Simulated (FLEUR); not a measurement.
# Mn3SnN: which magnetic order is lowest, part 2 of 3

A self-consistent run ends on one state, which hangs on the start. Several orders of Mn3SnN are started in FLEUR and their energies compared.

FLEUR MaX-R8.1; PBEsol; all-electron FLAPW, Dirac cores, scalar-relativistic bands.

So far, magnetization (μB): step 2 (run 1 (ferro +++)) 8.05.

## 3. Start 2: ferri ++-

An opposed order shows whether neighbours prefer unlike signs.

File inp.xml:

```
<?xml version="1.0" encoding="UTF-8" standalone="no"?>
<fleurInput fleurInputVersion="0.39">
   <comment>
      Mn3SnN
   </comment>
   <calculationSetup>
      <cutoffs Kmax="4.4" Gmax="13.2" GmaxXC="13.2" numbands="0"/>
      <scfLoop itmax="90" minDistance="0.00002" maxIterBroyd="15" imix="Anderson" alpha="0.05" precondParam="0.0" spinf="2.0" sdNocoIR="T"/>
      <coreElectrons ctail="T" frcor="F" kcrel="0" coretail_lmax="0"/>
      <xcFunctional name="PBEs" relativisticCorrections="F"/>
      <magnetism jspins="2"/>
      <soc l_soc="F" theta="0.0" phi="0.0" spav="F"/>
      <expertModes spex="0" secvar="F"/>
      <geometryOptimization l_f="F" forcealpha="1.0" forcemix="BFGS" epsdisp="0.00001" epsforce="0.00001"/>
      <ldaU l_linMix="F" mixParam="0.05" spinf="1.0"/>
   </calculationSetup>
   <cell>
      <bzIntegration valenceElectrons="64.0" mode="hist" fermiSmearingEnergy="0.00183747">
         <kPointListSelection listName="default-1"/>
         <xi:include xmlns:xi="http://www.w3.org/2001/XInclude" href="kpts.xml"> </xi:include>
      </bzIntegration>
      <xi:include xmlns:xi="http://www.w3.org/2001/XInclude" href="sym.xml"> </xi:include>
      <bulkLattice scale="1.0">
         <bravaisMatrix>
            <row-1>    7.6722880658759989     0.0000000000000000     0.0000000000000000</row-1>
            <row-2>    0.0000000000000000     7.6722880658759989     0.0000000000000000</row-2>
            <row-3>    0.0000000000000000     0.0000000000000000     7.6722880658759989</row-3>
         </bravaisMatrix>
      </bulkLattice>
   </cell>
   <atomSpecies>
      <species name="Manganese 3.500" element="Mn" atomicNumber="25">
         <mtSphere radius="2.39" gridPoints="791" logIncrement="0.015"/>
         <atomicCutoffs lmax="8" lnonsphr="6"/>
         <electronConfig flipSpins="F">
            <coreConfig>(1s1/2) (2s1/2) (2p1/2) (2p3/2)</coreConfig>
            <valenceConfig>(3s1/2) (3p1/2) (3p3/2) (4s1/2) (3d3/2) (3d5/2)</valenceConfig>
            <stateOccupation state="(3d3/2)" spinUp="1.25" spinDown="0.75"/>
            <stateOccupation state="(3d5/2)" spinUp="3.0" spinDown="0.0"/>
         </electronConfig>
         <energyParameters s="4" p="4" d="3" f="4"/>
         <lo type="SCLO" l="0" n="3" eDeriv="0"/>
         <lo type="SCLO" l="1" n="3" eDeriv="0"/>
      </species>
      <species name="Manganese -3.500" element="Mn" atomicNumber="25">
         <mtSphere radius="2.39" gridPoints="791" logIncrement="0.015"/>
         <atomicCutoffs lmax="8" lnonsphr="6"/>
         <electronConfig flipSpins="F">
            <coreConfig>(1s1/2) (2s1/2) (2p1/2) (2p3/2)</coreConfig>
            <valenceConfig>(3s1/2) (3p1/2) (3p3/2) (4s1/2) (3d3/2) (3d5/2)</valenceConfig>
            <stateOccupation state="(3d3/2)" spinUp="0.75" spinDown="1.25"/>
            <stateOccupation state="(3d5/2)" spinUp="0.0" spinDown="3.0"/>
         </electronConfig>
         <energyParameters s="4" p="4" d="3" f="4"/>
         <lo type="SCLO" l="0" n="3" eDeriv="0"/>
         <lo type="SCLO" l="1" n="3" eDeriv="0"/>
      </species>
      <species name="Tin (Sn)" element="Sn" atomicNumber="50">
         <mtSphere radius="2.8" gridPoints="925" logIncrement="0.014"/>
         <atomicCutoffs lmax="10" lnonsphr="8"/>
         <electronConfig flipSpins="F">
            <coreConfig>(1s1/2) (2s1/2) (2p1/2) (2p3/2) (3s1/2) (3p1/2) (3p3/2) (4s1/2) (3d3/2) (3d5/2) (4p1/2) (4p3/2)</coreConfig>
            <valenceConfig>(5s1/2) (4d3/2) (4d5/2) (5p1/2) (5p3/2)</valenceConfig>
            <stateOccupation state="(5p1/2)" spinUp="0.333333" spinDown="0.333333"/>
            <stateOccupation state="(5p3/2)" spinUp="0.666667" spinDown="0.666667"/>
         </electronConfig>
         <energyParameters s="5" p="5" d="5" f="4"/>
         <lo type="SCLO" l="2" n="4" eDeriv="0"/>
      </species>
      <species name="Nitrogen (N)" element="N" atomicNumber="7">
         <mtSphere radius="1.35" gridPoints="447" logIncrement="0.023"/>
         <atomicCutoffs lmax="6" lnonsphr="4"/>
         <electronConfig flipSpins="F">
            <coreConfig>(1s1/2)</coreConfig>
            <valenceConfig>(2s1/2) (2p1/2) (2p3/2)</valenceConfig>
            <stateOccupation state="(2p1/2)" spinUp="0.500000" spinDown="0.500000"/>
            <stateOccupation state="(2p3/2)" spinUp="1.000000" spinDown="1.000000"/>
         </electronConfig>
         <energyParameters s="2" p="2" d="3" f="4"/>
      </species>
   </atomSpecies>
   <atomGroups>
      <atomGroup species="Manganese 3.500">
         <relPos label="                   1">.0000000000 1.000/2.000 1.000/2.000</relPos>
         <relPos label="                   2">1.000/2.000 .0000000000 1.000/2.000</relPos>
         <force calculate="T" relaxXYZ="TTT"/>
      </atomGroup>
      <atomGroup species="Manganese -3.500">
         <relPos label="                   3">1.000/2.000 1.000/2.000 .0000000000</relPos>
         <force calculate="T" relaxXYZ="TTT"/>
      </atomGroup>
      <atomGroup species="Tin (Sn)">
         <relPos label="                   4">.0000000000 .0000000000 .0000000000</relPos>
         <force calculate="T" relaxXYZ="TTT"/>
      </atomGroup>
      <atomGroup species="Nitrogen (N)">
         <relPos label="                   5">1.000/2.000 1.000/2.000 1.000/2.000</relPos>
         <force calculate="T" relaxXYZ="TTT"/>
      </atomGroup>
   </atomGroups>
   <output dos="F" band="F" slice="F">
      <bandDOS minEnergy="-.5*Htr" maxEnergy="0.5*Htr" sigma="0.015" storeEVData="T"/>
      <plotting iplot="0" polar="F">
         <plot TwoD="T" vec1="  1.0  0.0  0.0" vec2="  0.0  1.0  0.0" vec3="  0.0  0.0  1.0" zero="  0.0  0.0  0.0" file="plot"/>
      </plotting>
      <moessbauerParams electricFieldGradient="F" isomerShift="F" coreHyperfine="F" valenceHyperfine="F"/>
   </output>
</fleurInput>
```

File crystal.txt:

```
Mn3SnN
&input film=F cartesian=F /
4.06000000000  0.00000000000  0.00000000000
0.00000000000  4.06000000000  0.00000000000
0.00000000000  0.00000000000  4.06000000000
1.8897261246
1.0 1.0 1.0

5
25 0.00000000000  0.50000000000  0.50000000000 : 3.500
25 0.50000000000  0.00000000000  0.50000000000 : 3.500
25 0.50000000000  0.50000000000  0.00000000000 : -3.500
50 0.00000000000  0.00000000000  0.00000000000
7 0.50000000000  0.50000000000  0.50000000000

&kpt div1=8 div2=8 div3=8 gamma=T /
```

Launch:

```sh
$ OMP_NUM_THREADS=1 inpgen -f crystal.txt > inpgen.log  # inp.xml is then edited as shown
$ OMP_NUM_THREADS=1 mpirun -n 4 fleur_MPI > fleur.log
```

The log of the run:

```text
[banner, memory and clock lines left out]
Welcome to FLEUR        (www.flapw.de)
      MaX-Release 8.1          (www.max-centre.eu)

 ========== k-point set info ==========
 Selected k-point list: default-1
 k-point list type: mesh
 0 x 0 x 0
 Number of k points: 76

 ------------Calculation Setup---------------------------
 Number of PE/node        :            4
 Number of OMP-threads    :            1
 k-points in parallel     :            4
 pe's per k-point         :            1
 No of k-point loops      :           19
 Eigenvalue solver        :       lapack
 Number of basis functions:          722
 Approximate size of matrices (H+S) per k-point:         0.008 GB
 Iteration:     1   Distance:      17.68527394 me/bohr^3
 Iteration:     2   Distance:      14.85783523 me/bohr^3
 Iteration:     3   Distance:       7.87068886 me/bohr^3
 Iteration:     4   Distance:       6.76542036 me/bohr^3
 Iteration:     5   Distance:       3.92368772 me/bohr^3
 Iteration:     6   Distance:       2.08131285 me/bohr^3
 Iteration:     7   Distance:       1.55022563 me/bohr^3
 Iteration:     8   Distance:       1.31888041 me/bohr^3
 Iteration:     9   Distance:       0.82156183 me/bohr^3
 Iteration:    10   Distance:       0.80482115 me/bohr^3
 Iteration:    11   Distance:       0.29264330 me/bohr^3
 Iteration:    12   Distance:       0.24241483 me/bohr^3
 Iteration:    13   Distance:       0.11073884 me/bohr^3
 Iteration:    14   Distance:       0.09734001 me/bohr^3
 Iteration:    15   Distance:       0.02048613 me/bohr^3
 Iteration:    16   Distance:       0.01992948 me/bohr^3
 Iteration:    17   Distance:       0.01884208 me/bohr^3
 Iteration:    18   Distance:       0.01552134 me/bohr^3
 Iteration:    19   Distance:       0.00781409 me/bohr^3
 Iteration:    20   Distance:       0.00608678 me/bohr^3
 Iteration:    21   Distance:       0.00211556 me/bohr^3
 Iteration:    22   Distance:       0.00207479 me/bohr^3
 Iteration:    23   Distance:       0.00106655 me/bohr^3
 Iteration:    24   Distance:       0.00033755 me/bohr^3
 Iteration:    25   Distance:       0.00021981 me/bohr^3
 Iteration:    26   Distance:       0.00006427 me/bohr^3
 Iteration:    27   Distance:       0.00004572 me/bohr^3
 Iteration:    28   Distance:       0.00002348 me/bohr^3
 Iteration:    29   Distance:       0.00001570 me/bohr^3

 ********************************************************************
 Run finished successfully
 Stop message:
   all done
 ********************************************************************

--- out.xml (last complete iteration) ---
<iteration numberForCurrentRun="   29" overallNumber="   29">
         [... left out ...]
         <bandgap value="0.0001168252" units="eV"/>
         <sumValenceSingleParticleEnergies value="-34.0623000757" units="Htr"/>
         <FermiEnergy value="0.4274567375" units="Htr"/>
         <valenceDensity>
            <mtCharges spin="1">
               <mtCharge atomType="1" total="8.4474268" s="1.1686460" p="3.1909754" d="4.0578696" f="0.0224629"/>
               <mtCharge atomType="2" total="5.5109887" s="1.1293320" p="3.1687377" d="1.1811717" f="0.0232634"/>
               <mtCharge atomType="3" total="6.4364686" s="0.6211931" p="0.7236818" d="5.0547388" f="0.0278639"/>
               <mtCharge atomType="4" total="1.5139460" s="0.5090328" p="0.9973705" d="0.0067722" f="0.0006846"/>
            </mtCharges>
            <mtCharges spin="2">
               <mtCharge atomType="1" total="5.4938363" s="1.1344662" p="3.1732642" d="1.1552778" f="0.0227984"/>
               <mtCharge atomType="2" total="8.4298067" s="1.1702729" p="3.1972327" d="4.0339467" f="0.0212225"/>
               <mtCharge atomType="3" total="6.4839511" s="0.6164346" p="0.7907123" d="5.0471981" f="0.0229899"/>
               <mtCharge atomType="4" total="1.5400566" s="0.5131260" p="1.0198576" d="0.0064997" f="0.0005149"/>
            </mtCharges>
            <spinDependentCharge spin="1" total="33.4766806" interstitial="3.1204235" mtSpheres="30.3562570"/>
            <spinDependentCharge spin="2" total="30.5233194" interstitial="3.0818325" mtSpheres="27.4414870"/>
            <totalCharge value="64.0000000000"/>
         </valenceDensity>
         [... left out ...]
         <magneticMomentsInMTSpheres units="muBohr">
            <globalMagMoment atomType="1" vec="0.00000   0.00000   2.95359"/>
            <localMagMoment atomType="1" vec="0.00000   0.00000   2.95359"/>
            <globalMagMoment atomType="2" vec="0.00000   0.00000  -2.91882"/>
            <localMagMoment atomType="2" vec="0.00000   0.00000  -2.91882"/>
            <globalMagMoment atomType="3" vec="0.00000   0.00000  -0.04748"/>
            <localMagMoment atomType="3" vec="0.00000   0.00000  -0.04748"/>
            <globalMagMoment atomType="4" vec="0.00000   0.00000  -0.02611"/>
            <localMagMoment atomType="4" vec="0.00000   0.00000  -0.02611"/>
         </magneticMomentsInMTSpheres>
         [... left out ...]
         <totalEnergy value="    -9703.6392282698" units="Htr">
            <sumOfEigenvalues value="    -5753.3832855201">
               <coreElectrons value="-5719.3209854444"/>
               <valenceElectrons value="-34.0623000757"/>
            </sumOfEigenvalues>
            <densityCoulombPotentialIntegral value="-15402.6478361401"/>
            <densityEffectivePotentialIntegral value="-15826.3028571136"/>
            <chargeDenXCDenIntegral value="-322.9363046913"/>
            <FockExchangeEnergyValence value="0.0000000000"/>
            <FockExchangeEnergyCore value="0.0000000000"/>
         [... left out ...]
            <tkbTimesEntropy value="0.0013974675"/>
            <freeEnergy value="-9703.6406257373"/>
            <extrapolationTo0K value="-9703.6399270036"/>
         </totalEnergy>
         <densityConvergence units="me/bohr^3">
            <chargeDensity spin="1" distance="0.0000080899"/>
            <chargeDensity spin="2" distance="0.0000110298"/>
            <overallChargeDensity distance="0.0000157040"/>
            <spinDensity distance="0.0000112955"/>
         </densityConvergence>
      </iteration>
```

Elapsed: 4.3 min, on 4 MPI ranks of Arm Neoverse V1, shared host; peak memory 0.4 GiB.

Spin moment in the muffin-tin sphere by atom:

```
atom  spin moment in the muffin-tin sphere (μB)
 Mn1                                       2.95
 Mn2                                       2.95
 Mn3                                      -2.92
 Sn4                                      -0.05
  N5                                      -0.03
```

This step gave:

| Quantity | Value |
| --- | --- |
| free energy | -264049.5131 eV |
| program's band gap on this mesh (in a metal only a level spacing) | 1.17e-4 eV |
| magnetization | 2.953 μB |
| final state | ferrimagnetic |

It lies 165 meV a seeded atom under the first start, and its largest moment is 2.95 μB against 2.73 μB.

## 4. Order 3, typed as no spin polarisation

Without spin polarisation no moment can form, so the difference from the other runs is what forming moments gains.

Edit inp.xml of step 3 so:

```diff
@@ -10,3 +10,3 @@
       <xcFunctional name="PBEs" relativisticCorrections="F"/>
-      <magnetism jspins="2"/>
+      <magnetism jspins="1"/>
       <soc l_soc="F" theta="0.0" phi="0.0" spav="F"/>
@@ -31,3 +31,3 @@
    <atomSpecies>
-      <species name="Manganese 3.500" element="Mn" atomicNumber="25">
+      <species name="Manganese (Mn)" element="Mn" atomicNumber="25">
          <mtSphere radius="2.39" gridPoints="791" logIncrement="0.015"/>
@@ -37,17 +37,4 @@
             <valenceConfig>(3s1/2) (3p1/2) (3p3/2) (4s1/2) (3d3/2) (3d5/2)</valenceConfig>
-            <stateOccupation state="(3d3/2)" spinUp="1.25" spinDown="0.75"/>
-            <stateOccupation state="(3d5/2)" spinUp="3.0" spinDown="0.0"/>
-         </electronConfig>
-         <energyParameters s="4" p="4" d="3" f="4"/>
-         <lo type="SCLO" l="0" n="3" eDeriv="0"/>
-         <lo type="SCLO" l="1" n="3" eDeriv="0"/>
-      </species>
-      <species name="Manganese -3.500" element="Mn" atomicNumber="25">
-         <mtSphere radius="2.39" gridPoints="791" logIncrement="0.015"/>
-         <atomicCutoffs lmax="8" lnonsphr="6"/>
-         <electronConfig flipSpins="F">
-            <coreConfig>(1s1/2) (2s1/2) (2p1/2) (2p3/2)</coreConfig>
-            <valenceConfig>(3s1/2) (3p1/2) (3p3/2) (4s1/2) (3d3/2) (3d5/2)</valenceConfig>
-            <stateOccupation state="(3d3/2)" spinUp="0.75" spinDown="1.25"/>
-            <stateOccupation state="(3d5/2)" spinUp="0.0" spinDown="3.0"/>
+            <stateOccupation state="(3d3/2)" spinUp="1.000000" spinDown="1.000000"/>
+            <stateOccupation state="(3d5/2)" spinUp="1.500000" spinDown="1.500000"/>
          </electronConfig>
@@ -82,8 +69,5 @@
    <atomGroups>
-      <atomGroup species="Manganese 3.500">
+      <atomGroup species="Manganese (Mn)">
          <relPos label="                   1">.0000000000 1.000/2.000 1.000/2.000</relPos>
          <relPos label="                   2">1.000/2.000 .0000000000 1.000/2.000</relPos>
-         <force calculate="T" relaxXYZ="TTT"/>
-      </atomGroup>
-      <atomGroup species="Manganese -3.500">
          <relPos label="                   3">1.000/2.000 1.000/2.000 .0000000000</relPos>
```

File crystal.txt:

```
Mn3SnN
&input film=F cartesian=F /
4.06000000000  0.00000000000  0.00000000000
0.00000000000  4.06000000000  0.00000000000
0.00000000000  0.00000000000  4.06000000000
1.8897261246
1.0 1.0 1.0

5
25 0.00000000000  0.50000000000  0.50000000000
25 0.50000000000  0.00000000000  0.50000000000
25 0.50000000000  0.50000000000  0.00000000000
50 0.00000000000  0.00000000000  0.00000000000
7 0.50000000000  0.50000000000  0.50000000000

&kpt div1=8 div2=8 div3=8 gamma=T /
```

The log of the run:

```text
[banner, memory and clock lines left out]
Welcome to FLEUR        (www.flapw.de)
      MaX-Release 8.1          (www.max-centre.eu)

 ========== k-point set info ==========
 Selected k-point list: default-1
 k-point list type: mesh
 0 x 0 x 0
 Number of k points: 36

 [... set-up left out ...]
 Iteration:     1   Distance:      15.40282957 me/bohr^3
 Iteration:     2   Distance:      12.79048488 me/bohr^3
 Iteration:     3   Distance:       7.50497312 me/bohr^3
 Iteration:     4   Distance:       6.11128649 me/bohr^3
 Iteration:     5   Distance:       1.52436240 me/bohr^3
[...]
<FermiEnergy value="0.4071650255" units="Htr"/>
         [... left out ...]
         <totalEnergy value="    -9703.5968857149" units="Htr">
            <sumOfEigenvalues value="    -5755.8864494271">
               <coreElectrons value="-5720.9656535907"/>
               <valenceElectrons value="-34.9207958364"/>
            </sumOfEigenvalues>
         [... left out ...]
            <freeEnergy value="-9703.6002360323"/>
            <extrapolationTo0K value="-9703.5985608736"/>
         </totalEnergy>
         <densityConvergence units="me/bohr^3">
            <chargeDensity spin="1" distance="0.0000147073"/>
         </densityConvergence>
      </iteration>
```

Wall time 47 s (4 MPI ranks); peak memory 0.27 GiB.

Read from the output:

* free energy: -264048.4140 eV
* program's band gap on this mesh (in a metal only a level spacing): 0.01830 eV
* final state: non-magnetic (no spin polarisation)

It lies 202 meV a seeded atom over the first start.

## 5. The states side by side

Free energies are divided by the number of seeded atoms.

Orders:

```
               start                                  final state  typed order kept  energy over the lowest (meV a seeded atom)  largest sphere moment (μB)  net moment (μB a primitive cell)  mesh matched  CPU time (s)
           ferro +++  ferromagnetic, with opposed induced moments               yes                                       164.7                        2.73                             8.051           yes         602.6
           ferri ++-                                ferrimagnetic               yes                                           0                       2.954                             2.953           yes          1027
no spin polarisation                                 non-magnetic                 -                                       366.4                           0                                 0           yes         188.7
```

(Continued in part 3 of 3.)

[Logs and program files are shortened in this print: banners, set-up blocks, solver, clock and traceback lines can be left out without a mark of their own.]

[Logs are printed without paths, hosts, clocks, repeated set-up lines and the standing remarks that a program may print on its own settings, such as how far it seeks lower states.]

[Hosts, paths, dates, database ids (printed as entryN), source tags and the programs' standing remarks are cut or masked in the printed files.]

[Where a cell is said to come from a database of computed structures, the database is the Materials Project.]
